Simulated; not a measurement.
# Simulated STM of Ta(100)-c(2x2)-Pb, hollow site, part 2 of 2

Wanted: filled- and empty-state images of Ta(100)-c(2x2)-Pb, hollow site.

Plane-wave DFT, PBEsol, built-in PAW (the session's first sound run).

So far, work function, upper face (eV): step 2 (relaxing the slab, PBEsol) 4.56; step 3 (band densities for the images, PBEsol) 4.59; step 4 (another functional: hamiltonian.xc = "rpbe") 4.39.

## (5) Another functional: hamiltonian.xc = "lda" (continued)

Tip height over the top atom over a1 and a2. Constant current at the density 8.780e-05 e/Å^3, sample bias +1 V.

Ten even steps from '_' (1.98 Å) to '@' (3.38 Å):
```
++****##%%@@@@@@@@@@@@@@%%##****
++++**##%%%%@@@@@@@@@@%%%%##**++
++++****##%%%%@@@@@@%%%%##****++
====++**####%%%%%%%%%%####**++==
----==++****##########****++==--
..::--==++******##******++==--::
__..::--==++++******++++==--::..
____..--==++++++**++++++==--..__
__..::--==++++******++++==--::..
..::--==++******##******++==--::
----==++****##########****++==--
====++**####%%%%%%%%%%####**++==
++++****##%%%%@@@@@@%%%%##****++
++++**##%%%%@@@@@@@@@@%%%%##**++
++****##%%@@@@@@@@@@@@@@%%##****
****####%%@@@@@@@@@@@@@@%%####**
```
Columns: a1 from 0 to 0.938; rows upwards: a2 from 0 to 0.938.

The work function comes to 4.79 eV, +0.20 eV from the first level.

## (6) The same run with other settings

This step: plane-wave DFT, PBEsol, built-in PAW; Tersoff-Hamann images.

A run with a changed input: it repeats the earlier run that gave the images with kpoints.mp_grid.grid from [14, 14, 1] to [3, 3, 1]; its output block differs too.

input.yaml

```yaml
crystal:
  lattice:
    - [4.6810468915, 0.0, 0.0]
    - [0.0, 4.6810468915, 0.0]
    - [0.0, 0.0, 25.835169068]
  atoms:
    - { symbol: Ta, position: [0.0, 0.0, 0.3290088785] }
    - { symbol: Ta, position: [0.5, 0.5, 0.3290088785] }
    - { symbol: Ta, position: [0.0, 0.5, 0.3930688424] }
    - { symbol: Ta, position: [0.5, 0.0, 0.3930688424] }
    - { symbol: Ta, position: [0.0, 0.0, 0.4552918654] }
    - { symbol: Ta, position: [0.5, 0.5, 0.4552918654] }
    - { symbol: Ta, position: [0.0, 0.5, 0.5184709789] }
    - { symbol: Ta, position: [0.5, 0.0, 0.5197072432] }
    - { symbol: Ta, position: [0.0, 0.0, 0.5773761249] }
    - { symbol: Ta, position: [0.5, 0.5, 0.5773761249] }
    - { symbol: Pb, position: [0.5, 0.0, 0.6458269281] }
kpoints:
  mp_grid: { grid: [3, 3, 1] }
hamiltonian:
  xc: pbesol
scf:
  occupations: { method: fermi_dirac, width: 0.05 }
  convergence: { dr2_threshold: 1.0e-09 }
  n_extra_bands: 23
efield:
  axis: 3
  dipole_correction: true
  ramp_position: 0.97
  ramp_width: 0.06
output:
  band_densities: [{ e_range: [-1.0, 0] }, { e_range: [0, 1.0] }]
  write_potential: true
  write_density: true
  volumetric_format: npy
```

Launch:

```bash
> dft run input.yaml --threads 4 --pin off --max-ram 6144MiB --backend cpu --events-out ev --progress --plain --runs-dir out
```

Run time: 7.6 s. Hardware: 4 threads of Arm Neoverse V1, shared host; peak memory 0.99 GiB; 29 s of CPU time.

```csv
quantity,this run,earlier run,difference
"work function, upper face (eV)",4.657,4.591,0.066
"work function, lower face (eV)",4.109,4.087,0.022
dipole along the normal (e·Å),-0.06636,-0.06105,-0.0053
decay constant at -1 V (Å⁻¹),1.308,1.299,0.0083
"corrugation at -1 V, setpoint from 3 Å (Å)",1.039,0.9273,0.11
decay constant at +1 V (Å⁻¹),1.276,1.176,0.099
"corrugation at +1 V, setpoint from 3 Å (Å)",1.490,1.459,0.031
```

What moves beyond 0.01 in its unit (for the dipole 0.5 % and 5e-5 e·Å, for corrugations under 0.1 Å a tenth of their size): dipole along the normal (-0.00531 e·Å), corrugation at -1 V, setpoint from 3 Å (+0.112 Å), decay constant at +1 V (+0.0995 Å⁻¹), work function, upper face (+0.0663 eV) and corrugation at +1 V, setpoint from 3 Å (+0.031 Å), among others.

The change shows in the results, which are not taken further.

## (7) Varying the input

Another changed input: it repeats the earlier run that gave the images with kpoints.mp_grid.grid from [14, 14, 1] to [11, 11, 1]; its output block differs too.

input.yaml, as its differences from that of step 6:

```diff
@@ -18,3 +18,3 @@
 kpoints:
-  mp_grid: { grid: [3, 3, 1] }
+  mp_grid: { grid: [11, 11, 1] }
 hamiltonian:
```

Wall time 51 s (4 threads); peak memory 2.1 GiB.

```csv
quantity,this run,earlier run,difference
"work function, upper face (eV)",4.588,4.591,-0.0031
"work function, lower face (eV)",4.098,4.087,0.011
dipole along the normal (e·Å),-0.05933,-0.06105,0.0017
decay constant at -1 V (Å⁻¹),1.298,1.299,-9.6e-4
"corrugation at -1 V, setpoint from 3 Å (Å)",0.9462,0.9273,0.019
decay constant at +1 V (Å⁻¹),1.179,1.176,0.0034
"corrugation at +1 V, setpoint from 3 Å (Å)",1.428,1.459,-0.031
```

What moves beyond 0.01 in its unit (for the dipole 0.5 % and 5e-5 e·Å, for corrugations under 0.1 Å a tenth of their size): dipole along the normal (+0.00172 e·Å), corrugation at +1 V, setpoint from 3 Å (-0.031 Å), corrugation at -1 V, setpoint from 3 Å (+0.0189 Å) and work function, lower face (+0.0111 eV).

The change shows in the results, which are not taken further.

## (8) What came out

| Property | Result |
| --- | --- |
| work function | 4.59 eV |
| filled states, sample bias -0.3 V, setpoint the mean density at 3 Å | corrugation 0.97 Å, highest over Pb |
| filled states, sample bias -0.3 V, setpoint the mean density at 4.5 Å | corrugation 0.56 Å, highest over Pb |
| filled states, sample bias -1 V, setpoint the mean density at 3 Å | corrugation 0.93 Å, highest over Pb |
| filled states, sample bias -1 V, setpoint the mean density at 4.5 Å | corrugation 0.53 Å, highest over Pb |
| filled states, sample bias -2 V, setpoint the mean density at 3 Å | corrugation 0.96 Å, highest over Pb |
| filled states, sample bias -2 V, setpoint the mean density at 4.5 Å | corrugation 0.56 Å, highest over Pb |
| empty states, sample bias +0.3 V, setpoint the mean density at 3 Å | corrugation 1.0 Å, highest over Pb |
| empty states, sample bias +0.3 V, setpoint the mean density at 4.5 Å | corrugation 0.60 Å, highest over Pb |
| empty states, sample bias +1 V, setpoint the mean density at 3 Å | corrugation 1.5 Å, highest over Pb |
| empty states, sample bias +1 V, setpoint the mean density at 4.5 Å | corrugation 0.81 Å, highest over Pb |
| empty states, sample bias +2 V, setpoint the mean density at 4.5 Å | corrugation 0.74 Å, highest over Pb |

What this shows: The bright spots lie over Pb in the filled states and over Pb in the empty states, with corrugations from 0.53 to 1.5 Å. Between 3 and 5 Å the density falls as exp(−2κz) with κ from 0.94 to 1.32 Å⁻¹, so the current drops by a factor of 6.6 to 14 per ångström. The Tersoff-Hamann model takes an s-wave tip and leaves out forces between tip and sample. The in-plane cell was held at the value typed in, not relaxed. Spin-orbit coupling is left out, which matters for the bands of elements this heavy.

[Logs are printed without paths, hosts, clocks, repeated set-up lines and the standing remarks that a program may print on its own settings, such as how far it seeks lower states.]

[Hosts, paths, dates, database ids (printed as entryN), source tags and the programs' standing remarks are cut or masked in the printed files.]
